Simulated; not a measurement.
Computed results, one entry a study. Some values are withheld and marked by numbers in brackets.

```
How Ni(100) screens a field
1.0
     2.48902    0.00000    0.00000
     0.00000    2.48902    0.00000
     0.00000    0.00000   28.56000
Ni
7
Direct
  0.00000 0.00000 0.31513
  0.50000 0.50000 0.37675
  0.00000 0.00000 0.43838
  0.50000 0.50000 0.50000
  0.00000 0.00000 0.56162
  0.50000 0.50000 0.62325
  0.00000 0.00000 0.68487
# method: plane-wave DFT, PBE, built-in PAW (and 2 further levels or steps)
# program: unnamed code
# settings of one run: cutoff 420 eV, 20×20×1 k-mesh, Fermi-Dirac occupations, smearing width 0.1 eV, collinear spin, metal Ni, face 100, 7 layers, starting moments 0.7 0.7 0.7 0.7 0.7 0.7 0.7 μB
# cost: 10 runs, 26 min in all on 4 threads of Arm Neoverse V1, shared host (the runs of this entry)
# notes: The program’s warnings: xc potential rough in thin density. The atoms are held at bulk positions with the tabulated experimental lattice constant.
# work function: 4.91 eV
# image plane, upper face: [1]
# induced electrons on the upper face over ε₀E: -0.999
# equivalent conductor thickness p/(ε₀AE): 13.8 Å
# inner field over outer field: -5.3e-4
```

Fill in the bracketed values.

[1] image plane, upper face (Ni(100)): 1.60 Å. The induced charge has its centre 1.60 Å outside the outermost atoms; this is the plane from which a capacitor's gap or an image potential counts.

[Logs are printed without paths, hosts, clocks, repeated set-up lines and the standing remarks that a program may print on its own settings, such as how far it seeks lower states.]

[Hosts, paths, dates, database ids (printed as entryN), source tags and the programs' standing remarks are cut or masked in the printed files.]

[Maps of the electrostatic potential energy from the program leave out the sawtooth potential of an applied field or a dipole correction, so their vacuum need not be flat; planar profiles and work functions include it.]
